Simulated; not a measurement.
Entries from a set of simulations; values are calculated unless marked as measured.

### The perfect Au wire along [111], 7 atoms a period

The cell holds 7 atoms: 7 Au. Its edges and angles: a = 9.742 Å, b = 10.197 Å, c = 6.296 Å, α = 90.0°, β = 90.0°, γ = 90.0°. Vacuum lies along a and b. The structure's axis is c.

```
Au
1.0
     9.74200    0.00000    0.00000
     0.00000   10.19700    0.00000
     0.00000    0.00000    6.29573
Au
7
Cartesian
  4.8708 5.0983 0.0000
  3.3844 4.2333 2.0931
  4.8708 6.8215 2.0869
  6.3572 4.2333 2.0931
  3.3844 5.9634 4.2027
  4.8708 3.3751 4.2088
  6.3572 5.9634 4.2027
```

| Item | Value |
| --- | --- |
| method | DFT PBE, plane waves, PAW; relaxation of a wire's period; PAW set soft_1 (and 1 further level or step) |
| program | unnamed code |
| settings of one run | cutoff 420 eV, 1×1×12 k-mesh, Fermi-Dirac occupations, smearing width 0.05 eV, PAW set soft 1 |
| cost | 2 runs, 51 s in all on 4 threads of Intel Xeon Platinum 8488C (Sapphire Rapids), shared host (the runs of this entry) |
| notes | Values taken over the cell’s volume include its vacuum. Spin-orbit coupling is left out. |
| cell length, PBE | 6.296 Å |
| ballistic conductance by band crossings, a lower bound, PBE | 3 G₀ |

Under PBE the cell's length is 6.30 Å, and the bands cross the Fermi level 3 times between Γ and Z, which gives a perfect wire at least 3 G₀ (opposite crossings within one step of the path cancel in such a count). Spin-orbit coupling is left out, which matters for the bands of heavy atoms.

[Logs are printed without paths, hosts, clocks, repeated set-up lines and the standing remarks that a program may print on its own settings, such as how far it seeks lower states.]

[Hosts, paths, dates, database ids (printed as entryN), source tags and the programs' standing remarks are cut or masked in the printed files.]
